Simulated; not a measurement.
# Rb on Nb(110): change of the work function, part 2 of 4

How does one ordered layer of Rb (hollow site) change the work function of Nb(110), and what dipole does each adsorbate carry?

Plane-wave DFT, PBE-D3(BJ), built-in PAW (the session's first sound run).

So far, work function, upper face (eV): step 2 (the clean slab) 4.47.

### Step 3. The covered slab

System of this step: Rb/Nb(110). The cell holds 17 atoms: 16 Nb and 1 Rb. Its edges and angles: a = 5.716 Å, b = 5.716 Å, c = 28.557 Å, α = 90.0°, β = 90.0°, γ = 70.5°. Vacuum lies along c.

The clean slab as it ended is repeated in the plane and the adsorbate is set on one face; the cell's size fixes the coverage, and the k-mesh shrinks with it to keep the sampling density about even. Adsorbate and upper layers relax, since the dipole depends on the height.

File input.yaml:

```yaml
crystal:
  lattice:
    - [4.6669047558, -3.3, 0.0]
    - [4.6669047558, 3.3, 0.0]
    - [0.0, 0.0, 28.5572357425]
  atoms:
    - { symbol: Nb, position: [0.0, 0.0, 0.3151565537] }
    - { symbol: Nb, position: [0.25, 0.25, 0.396867977] }
    - { symbol: Nb, position: [0.0, 0.0, 0.4777595527] }
    - { symbol: Nb, position: [0.25, 0.25, 0.5550462113] }
    - { symbol: Nb, position: [0.0, 0.5, 0.3151565537] }
    - { symbol: Nb, position: [0.25, 0.75, 0.396867977] }
    - { symbol: Nb, position: [0.0, 0.5, 0.4777595527] }
    - { symbol: Nb, position: [0.25, 0.75, 0.5550462113] }
    - { symbol: Nb, position: [0.5, 0.0, 0.3151565537] }
    - { symbol: Nb, position: [0.75, 0.25, 0.396867977] }
    - { symbol: Nb, position: [0.5, 0.0, 0.4777595527] }
    - { symbol: Nb, position: [0.75, 0.25, 0.5550462113] }
    - { symbol: Nb, position: [0.5, 0.5, 0.3151565537] }
    - { symbol: Nb, position: [0.75, 0.75, 0.396867977] }
    - { symbol: Nb, position: [0.5, 0.5, 0.4777595527] }
    - { symbol: Nb, position: [0.75, 0.75, 0.5550462113] }
    - { symbol: Rb, position: [0.42, 0.42, 0.6848434463] }
kpoints:
  mp_grid: { grid: [6, 6, 1] }
hamiltonian:
  xc: pbe
  dispersion: d3bj
scf:
  occupations: { method: fermi_dirac, width: 0.1 }
  convergence: { dr2_threshold: 1.0e-08 }
efield:
  axis: 3
  dipole_correction: true
  ramp_position: 0.97
  ramp_width: 0.06
relax:
  f_tol: 0.02
  max_steps: 60
  constraints: [{ sites: [0, 1, 4, 5, 8, 9, 12, 13] }]
output:
  bader: true
  dos: { projected: true, e_range: [-8, 4] }
  write_potential: true
  write_density: true
  volumetric_format: npy
  elf: true
```

Run with:

```sh
$ dft run input.yaml --threads 4 --pin off --max-ram 6144MiB --backend cpu --events-out ev --progress --plain --runs-dir out
```

Numbers of over 12 decimals in the logs are rounded to 6 here.

Log:

```text
[...]
Crystal: 17 atoms, lattice volume = 879.608 Å³
Basis set: ecut = 420 eV, 17211 PW (Γ), exchange–correlation on 80×80×384 points (8 copies of the dense FFT grid, shifted against one another)
Bands: 131, of which v1, the nominal top of the filled ones, is band 109 counted from 1 (108 counted from 0)
Symmetry: 2 space group operations
[...]
k-points: 13 of 36 (time reversal used)
[...]
SCF iter   1: F=—  HF=-76106.540159 eV  |F-HF|=—  |Δ(HF+E_count)|=         —  Δρ=8.62e-3  dr2=1.27e1  ethr=1.77e-3  p=0.654 e·Å  D=1.34e-1 V/Å  ΔV_dip=-3.84 eV  dr2_dipole=5.93e0  V_vac-E_F(+/−)=1.12/4.96 eV  ⟨swp⟩=12.9  Hψ=8714  notcnv=0  defer=1
[...]
SCF iter  12: F=-76106.096737 eV  HF=-76106.096737 eV  |F-HF|=6.11e-10  |Δ(HF+E_count)|=   1.15e-8  Δρ=2.98e-7  dr2=2.76e-9  ethr=4.61e-12  p=0.451 e·Å  D=9.28e-2 V/Å  ΔV_dip=-2.65 eV  dr2_dipole=6.48e-10  V_vac-E_F(+/−)=1.88/4.53 eV  ⟨swp⟩=11.0  Hψ=11132  notcnv=0
SCF 1 converged in 12 iterations: F = -76106.096737 eV  dr2 = 2.76e-9
[...]
relax step   1: F+E_penalty+E_count = -76106.09673689 eV  Δ(F+E_penalty+E_count) = +0.000e0 eV  max|allowed force component| = 4.811e-1 eV/Å  Δτ_max = 0.0000 Å  (12 SCF iters, accepted)
[...]
SCF iter  11: F=-76106.131051 eV  HF=-76106.131051 eV  |F-HF|=1.15e-9  |Δ(HF+E_count)|=   5.47e-9  Δρ=2.26e-7  dr2=1.93e-9  ethr=4.61e-12  p=0.467 e·Å  D=9.61e-2 V/Å  ΔV_dip=-2.74 eV  dr2_dipole=2.96e-10  V_vac-E_F(+/−)=1.79/4.53 eV  ⟨swp⟩=10.8  Hψ=11258  notcnv=0
SCF 2 converged in 11 iterations: F = -76106.131051 eV  dr2 = 1.93e-9
relax step   2: F+E_penalty+E_count = -76106.13105109 eV  Δ(F+E_penalty+E_count) = -3.431e-2 eV  max|allowed force component| = 4.395e-1 eV/Å  Δτ_max = 0.1222 Å  (11 SCF iters, accepted)
SCF iter   1: F=—  HF=-76106.217578 eV  |F-HF|=—  |Δ(HF+E_count)|=         —  Δρ=1.91e-3  dr2=1.59e-1  ethr=2.92e-3  p=0.467 e·Å  D=9.61e-2 V/Å  ΔV_dip=-2.74 eV  dr2_dipole=7.10e-4  V_vac-E_F(+/−)=1.80/4.54 eV  ⟨swp⟩=3.9  Hψ=3145  notcnv=0
[...]
SCF iter  10: F=-76106.214762 eV  HF=-76106.214762 eV  |F-HF|=9.90e-10  |Δ(HF+E_count)|=   1.19e-8  Δρ=3.56e-7  dr2=3.17e-9  ethr=4.61e-12  p=0.489 e·Å  D=1.01e-1 V/Å  ΔV_dip=-2.88 eV  dr2_dipole=5.97e-10  V_vac-E_F(+/−)=1.66/4.53 eV  ⟨swp⟩=12.2  Hψ=12636  notcnv=0
SCF 3 converged in 10 iterations: F = -76106.214762 eV  dr2 = 3.17e-9
relax step   3: F+E_penalty+E_count = -76106.21476242 eV  Δ(F+E_penalty+E_count) = -8.371e-2 eV  max|allowed force component| = 2.313e-1 eV/Å  Δτ_max = 0.1946 Å  (10 SCF iters, accepted)
[...]
relax step   4: F+E_penalty+E_count = -76106.23702243 eV  Δ(F+E_penalty+E_count) = -2.226e-2 eV  max|allowed force component| = 5.834e-2 eV/Å  Δτ_max = 0.1952 Å  (9 SCF iters, accepted)
[...]
relax step   5: F+E_penalty+E_count = -76106.23838200 eV  Δ(F+E_penalty+E_count) = -1.360e-3 eV  max|allowed force component| = 3.975e-2 eV/Å  Δτ_max = 0.0190 Å  (8 SCF iters, accepted)
SCF iter   1: F=—  HF=-76106.238749 eV  |F-HF|=—  |Δ(HF+E_count)|=         —  Δρ=2.65e-4  dr2=4.72e-3  ethr=2.06e-5  p=0.505 e·Å  D=1.04e-1 V/Å  ΔV_dip=-2.97 eV  dr2_dipole=6.19e-4  V_vac-E_F(+/−)=1.56/4.53 eV  ⟨swp⟩=2.0  Hψ=2230  notcnv=0
[...]
SCF iter   7: F=-76106.238609 eV  HF=-76106.238609 eV  |F-HF|=4.74e-9  |Δ(HF+E_count)|=   6.21e-9  Δρ=3.69e-7  dr2=4.69e-9  ethr=4.61e-12  p=0.505 e·Å  D=1.04e-1 V/Å  ΔV_dip=-2.97 eV  dr2_dipole=3.10e-9  V_vac-E_F(+/−)=1.57/4.53 eV  ⟨swp⟩=10.4  Hψ=11061  notcnv=0
SCF 6 converged in 7 iterations: F = -76106.238609 eV  dr2 = 4.69e-9
relax step   6: F+E_penalty+E_count = -76106.23860948 eV  Δ(F+E_penalty+E_count) = -2.275e-4 eV  max|allowed force component| = 4.721e-3 eV/Å  Δτ_max = 0.0046 Å  (7 SCF iters, accepted)
NSCF: frozen V_eff on 13 k-points
[...]
WARN: The output density's exchange-correlation potential varies sharply where the density is thin. Do not read a vacuum level from v_tot or v_xc, or from such a field of the output density. On a cell that repeats whose density bears no net charge and no dipole along the vacuum's axis use v_es (v_loc + v_h of the components); under efield.dipole_correction with no amplitude use v_es + v_field, which holds any externa [...]
SCF converged after 7 iterations
Free energy (F): -76106.238609 eV
[...]
Internal energy: -76105.529785 eV  (E = F + TS)
E sigma→0 (E₀):  -76105.884197 eV
Entropy (-TS):   -0.708825 eV (-41.696 meV/atom)
Fermi energy:    4.380741 eV
Dipole field:    D = 0.103965 V/Å  (p = 0.505376 e·Å, saw-weighted, corrected)
Work function:   Φ+ = 1.5646 eV   Φ− = 4.5336 eV
[...]
--- Forces (eV/Å), atoms counted from 1 ---
  atom   1  Nb    -0.00552013     0.00000000     0.49020559
  atom   2  Nb    -0.00321246     0.00000000    -0.53218881
  atom   3  Nb    -0.00251290     0.00000000     0.00061711
  atom   4  Nb    -0.00432005    -0.00000000    -0.00015854
  atom   5  Nb    -0.00143024    -0.01007622     0.50491938
  atom   6  Nb    -0.00379519    -0.01174083    -0.49672597
  atom   7  Nb    -0.00034247     0.00360685     0.00058267
  atom   8  Nb     0.00465341    -0.00017591     0.00146457
  atom   9  Nb    -0.00143024     0.01007622     0.50491938
  atom  10  Nb    -0.00379519     0.01174083    -0.49672597
  atom  11  Nb    -0.00034247    -0.00360685     0.00058267
  atom  12  Nb     0.00465341     0.00017591     0.00146457
  atom  13  Nb     0.00788219    -0.00000000     0.50974721
  atom  14  Nb     0.01076821    -0.00000000    -0.48384012
  atom  15  Nb     0.00472140    -0.00000000     0.00041767
  atom  16  Nb    -0.00299297     0.00000000    -0.00308012
  atom  17  Rb    -0.00298574     0.00000000    -0.00225684
  max |Σ_I F_I| component: 5.56e-5 eV/Å
--- Band table (eV; the first three rows and the last of 13) ---
  k-point 0: bands = [... 105 lower, 4.5103, 4.5122, 4.5399, 4.6579, 4.9054, 5.0025, 5.7678, 5.8785, ... 18 higher]
  k-point 1: bands = [... 105 lower, 4.3752, 4.4625, 4.4668, 4.7229, 4.8392, 5.0239, 5.2732, 5.4115, ... 18 higher]
  k-point 2: bands = [... 105 lower, 4.0506, 4.1406, 4.1903, 4.3239, 4.5765, 4.6781, 4.7131, 4.7159, ... 18 higher]
  k-point 12: bands = [... 105 lower, 4.3395, 4.3863, 4.4026, 4.4208, 4.4401, 4.5453, 4.5463, 4.5794, ... 18 higher]
--- Relaxed structure (6 steps of the walk, 6 accepted, 0 SCFs on fresh bases) ---
  F+E_penalty+E_count = -76106.23860948 eV   max|allowed force component| = 4.721e-3 eV/Å
  atoms:
    - { symbol: Nb, position: [0.0, 0.0, 0.315157] }
    - { symbol: Nb, position: [0.25, 0.25, 0.396868] }
    - { symbol: Nb, position: [-0.000227784, -0.000227784, 0.477219] }
    - { symbol: Nb, position: [0.248959, 0.248959, 0.554974] }
    - { symbol: Nb, position: [-5.551115123125783e-17, 0.5, 0.315157] }
    - { symbol: Nb, position: [0.25, 0.75, 0.396868] }
    - { symbol: Nb, position: [-0.00057245, 0.500403, 0.477419] }
    - { symbol: Nb, position: [0.250115, 0.750898, 0.555632] }
    - { symbol: Nb, position: [0.5, -5.551115123125783e-17, 0.315157] }
    - { symbol: Nb, position: [0.75, 0.25, 0.396868] }
    - { symbol: Nb, position: [0.500403, -0.00057245, 0.477419] }
    - { symbol: Nb, position: [0.750898, 0.250115, 0.555632] }
    - { symbol: Nb, position: [0.5, 0.5, 0.315157] }
    - { symbol: Nb, position: [0.75, 0.75, 0.396868] }
    - { symbol: Nb, position: [0.500339, 0.500339, 0.477445] }
    - { symbol: Nb, position: [0.749991, 0.749991, 0.557324] }
    - { symbol: Rb, position: [0.413995, 0.413995, 0.670086] }
--- Bader charges: 17 sites ---
  site symbol  charge [e]  shift [e]
     0     Nb     -0.0869     0.0000
     1     Nb      0.0837     0.0000
     2     Nb      0.0806     0.0000
     3     Nb     -0.2357     0.0000
     4     Nb     -0.0867     0.0000
     5     Nb      0.0866     0.0000
     6     Nb      0.0827     0.0000
     7     Nb     -0.2249     0.0000
     8     Nb     -0.0867     0.0000
     9     Nb      0.0866     0.0000
    10     Nb      0.0827     0.0000
    11     Nb     -0.2249     0.0000
    12     Nb     -0.0867     0.0000
    13     Nb      0.0888     0.0000
    14     Nb      0.0792     0.0000
    15     Nb     -0.2111     0.0000
    16     Rb      0.5726     0.0000
  estimated error of the sums over rays = 6.6e-4 e
```

Run time: 9.6 min. Hardware: 4 threads of Arm Neoverse N1, shared host; peak memory 3.2 GiB.

Relaxation path:

```
step  energy less that of the first step (eV)  largest force component (eV/Å)
   1                                   0.0000                          0.4811
   2                                  -0.0343                          0.4395
   3                                  -0.1180                          0.2313
   4                                  -0.1403                          0.0583
   5                                  -0.1416                          0.0397
   6                                  -0.1419                          0.0047
```

The run keeps the 2 symmetry operations that it works with, so distortions that break them were not tested.

The atoms that moved most (Å):

```
atom      dx      dy      dz  length
Rb17  -0.056   0.000  -0.421   0.425
Nb16   0.000   0.000   0.065   0.065
Nb12   0.005  -0.003   0.017   0.018
 Nb8   0.005   0.003   0.017   0.018
 Nb3  -0.002   0.000  -0.015   0.016
 Nb7  -0.001   0.003  -0.010   0.010
Nb11  -0.001  -0.003  -0.010   0.010
 Nb4  -0.010   0.000  -0.002   0.010
```

The relaxed structure:

```cif
data_structure
_symmetry_space_group_name_H-M 'P 1'
_symmetry_Int_Tables_number 1
_cell_length_a 5.7158
_cell_length_b 5.7158
_cell_length_c 28.5572
_cell_angle_alpha 90.000
_cell_angle_beta 90.000
_cell_angle_gamma 70.529
_cell_volume 879.61
loop_
_atom_site_label
_atom_site_type_symbol
_atom_site_fract_x
_atom_site_fract_y
_atom_site_fract_z
_atom_site_occupancy
Nb1 Nb 0.00000 0.00000 0.31516 1
Nb2 Nb 0.25000 0.25000 0.39687 1
Nb3 Nb 0.99977 0.99977 0.47722 1
Nb4 Nb 0.24896 0.24896 0.55497 1
Nb5 Nb 0.00000 0.50000 0.31516 1
Nb6 Nb 0.25000 0.75000 0.39687 1
Nb7 Nb 0.99943 0.50040 0.47742 1
Nb8 Nb 0.25011 0.75090 0.55563 1
Nb9 Nb 0.50000 0.00000 0.31516 1
Nb10 Nb 0.75000 0.25000 0.39687 1
Nb11 Nb 0.50040 0.99943 0.47742 1
Nb12 Nb 0.75090 0.25011 0.55563 1
Nb13 Nb 0.50000 0.50000 0.31516 1
Nb14 Nb 0.75000 0.75000 0.39687 1
Nb15 Nb 0.50034 0.50034 0.47745 1
Nb16 Nb 0.74999 0.74999 0.55732 1
Rb17 Rb 0.41400 0.41400 0.67009 1
```

Numbers from this step:

```yaml
energy_at_zero_smearing: -76105.8842 eV
work_function_upper_face: 1.565 eV
work_function_lower_face: 4.534 eV
dipole_along_the_normal: 0.5054 e·Å
step_between_the_vacuum_levels: -2.969 eV
```

Running mean over 2.333 Å of the planar mean; the ramp of the sawtooth is left out. Electron's electrostatic potential energy less the Fermi level against z:

```csv
z (Å),electron's electrostatic potential energy less the Fermi level (eV)
4,4.53
5,4.51
6,4.34
7,2.80
8,-5.88
9,-11.0
10,-11.0
11,-10.9
12,-11.2
13,-11.2
14,-11.3
15,-11.9
16,-11.0
17,-4.89
18,0.122
19,-1.54
20,-1.31
21,0.985
22,1.42
23,1.52
24,1.55
25,1.56
```

The density of states has structure finer than the step of the table below, so its rows give means over 0.2 eV, whole bins alone (the curve runs from -8 to 1.47 eV). Peaks (eV: height): -1.62: 44.4, -1.50: 60.6, -1.35: 38.9, -1.29: 33.6, -1.23: 37.7, -0.60: 33.6, -0.42: 30.9.

The density of states by energy, zero at the Fermi level; means over each step:

```csv
energy (eV),density of states (states/eV a cell)
-5.8,0
-5.6,0.101
-5.4,0.934
-5.2,0.892
-5.0,1.01
-4.8,1.06
-4.6,1.31
-4.4,2.28
-4.2,2.75
-4.0,3.00
-3.8,3.11
-3.6,5.36
-3.4,19.1
-3.2,16.5
-3.0,15.3
-2.8,22.8
-2.6,23.6
-2.4,22.5
-2.2,15.5
-2.0,13.6
-1.8,8.88
-1.6,36.7
-1.4,30.7
-1.2,29.7
-1.0,23.9
-0.8,21.4
-0.6,25.8
-0.4,25.7
-0.2,25.0
0.0,23.6
0.2,19.9
0.4,14.5
0.6,13.3
0.8,15.2
1.0,16.1
1.2,14.5
```

Projected DOS per atom over height of the atomic layer and energy from the Fermi level. Layers: Nb4 Nb4 Nb4 Nb4 Rb from below.

Ten even steps from '_' (0.00 states/eV) to '@' (2.23 states/eV), each cell a mean:
```
==::::==..
==::::==--
++::::==::
**++++##::
@@**++**__
##====%%..
%%%%##@@::
--++**++__
++======__
********__
--++**--__
::====::__
__________
__________
__________
__________
__________
__________
__________
__________
__________
__________
```
Columns: height of the atomic layer (Å) from 9 to 19.1 (not evenly spaced); rows upwards: energy from the Fermi level (eV) from -7.96 to 1.45.

Electrostatic potential energy in the ca plane at fractional y = 0.000, with atoms of Nb within 0.2 Å of it. With pseudopotentials it is smooth inside the atoms' cores, unlike the true potential.

Ten even steps from '0' (-53 eV) to '9' (9 eV), each cell a mean:
```
05899999861001689999999999999999999999999999
47999999974225899999999999999999999999999999
88999899998778999989999999999999999999999999
99999889999889999889999999999999999999999999
88999899998778999989999999999999999999999999
47999999974224799999999999999999999999999999
05899999861001689999999999999999999999999999
04899999850000589999999999999999999999999999
16899999872002799999999999999999999999999999
68999999986557899999999999999999999999999999
89999889998888999889999999999999999999999999
89999889998888999889999999999999999999999999
68999999986557899999999999999999999999999999
16899999862002799999999999999999999999999999
04899999850000589999999999999999999999999999
```
Columns run along c (16.0 Å, from fractional 0.33 to 0.89 of the cell; values clipped at the 3rd and 97th percentile), rows up along a (5.7 Å). Atoms in or near the plane, at fractional coordinates: Nb at (0.48, 0.00), Nb at (0.48, 0.50).

Valence density in the ca plane at fractional y = 0.000, with atoms of Nb within 0.2 Å of it. It is the smooth field of the valence electrons, not physical close to the nuclei.

Ten steps, logarithmic in the rise over the least value, from '0' (0.0 e/Å³) to '9' (5.0 e/Å³), each cell a mean:
```
96433333469998643333221100000000000000000000
75433333347887433333221100000000000000000000
44333443334554333443221100000000000000000000
43333443333443333443321100000000000000000000
44333433334554333443221100000000000000000000
75433333357887433333221100000000000000000000
96433333469998643333221100000000000000000000
97433333469999643333221100000000000000000000
86433333458998543333221100000000000000000000
64333333345775433433221100000000000000000000
43333443334444333443221100000000000000000000
43333443334444333443221100000000000000000000
64333333345775433433221100000000000000000000
86433333458998543333221100000000000000000000
97433333469999643333221100000000000000000000
```
Columns run along c (16.0 Å, from fractional 0.33 to 0.89 of the cell), rows up along a (5.7 Å). Atoms in or near the plane, at fractional coordinates: Nb at (0.48, 0.00), Nb at (0.48, 0.50).

ELF in the ca plane at fractional y = 0.000, with atoms of Nb within 0.2 Å of it. It is the smooth field of the valence electrons, not physical close to the nuclei.

Values, 8 rows by 16 columns, each cell a mean:
```
0.44 0.39 0.36 0.41 0.64 0.33 0.34 0.43 0.45 0.25 0.12 0.08 0.05 0.02 0.01 0.00
0.35 0.33 0.34 0.36 0.28 0.38 0.30 0.34 0.38 0.18 0.06 0.06 0.05 0.03 0.01 0.00
0.33 0.35 0.34 0.33 0.38 0.34 0.30 0.35 0.40 0.11 0.03 0.04 0.06 0.03 0.01 0.00
0.49 0.41 0.37 0.46 0.59 0.36 0.37 0.45 0.48 0.10 0.02 0.04 0.06 0.04 0.01 0.00
0.44 0.40 0.36 0.41 0.64 0.33 0.34 0.44 0.48 0.15 0.03 0.05 0.06 0.04 0.01 0.00
0.34 0.33 0.34 0.36 0.28 0.38 0.29 0.34 0.40 0.22 0.08 0.07 0.06 0.03 0.01 0.00
0.33 0.35 0.34 0.33 0.38 0.34 0.30 0.35 0.40 0.26 0.13 0.09 0.06 0.03 0.01 0.00
0.49 0.41 0.37 0.46 0.58 0.36 0.37 0.46 0.47 0.28 0.14 0.09 0.05 0.02 0.01 0.00
```
Columns run along c (16.0 Å, from fractional 0.33 to 0.89 of the cell), rows up along a (5.7 Å). Atoms in or near the plane, at fractional coordinates: Nb at (0.48, 0.00), Nb at (0.48, 0.50).

The relaxation took 6 steps and lowered the energy by 0.14 eV; the largest force on the free atoms ends at 0.0047 eV/Å.

By hand: a sheet of dipoles makes a step −p/(ε₀A) in the electron's potential. With e/ε₀ = 180.95 V·Å, p = 0.5054 e·Å and A = 30.80 Å², that is −180.95 × (0.5054) / 30.80 = -2.969 eV, and the two vacuum levels of the run differ by -2.969 eV.

The covered face has 1.56 eV, -2.91 eV against the clean one; the bare back face has moved by -0.00 eV, a measure of how thin the slab is.

### Step 4. Work function against coverage

This step: plane-wave DFT, PBE-D3(BJ), built-in PAW; work function against coverage.

The runs are now put side by side.

This step gave:

```yaml
work_function_of_the_clean_face: 4.473 eV
largest_change_of_the_work_function: -2.909 eV
```

Work function of the covered face against coverage:

```csv
coverage (adsorbates/nm²),work function of the covered face (eV)
0.00,4.47
3.25,1.56
```

The dipole per adsorbate comes from the change of the cell's dipole. Coverage, by row:

```csv
coverage (1/nm²),coverage (ML),work function (eV),change (eV),"dipole per adsorbate, positive end outwards (debye)",mean height of the added atoms over the highest substrate atom (Å)
3.247,0.25,1.565,-2.909,2.375,3.22
```

(Continued in part 3 of 4.)

[Logs are printed without paths, hosts, clocks, repeated set-up lines and the standing remarks that a program may print on its own settings, such as how far it seeks lower states.]

[Hosts, paths, dates, database ids (printed as entryN), source tags and the programs' standing remarks are cut or masked in the printed files.]

[Maps of the electrostatic potential energy from the program leave out the sawtooth potential of an applied field or a dipole correction, so their vacuum need not be flat; planar profiles and work functions include it.]

[The density of states shown here was stored with 400 of the rows of the run's finer table, so its peaks can read low, often by over a quarter, or be missed, and its means over a window can be off by a tenth or more.]
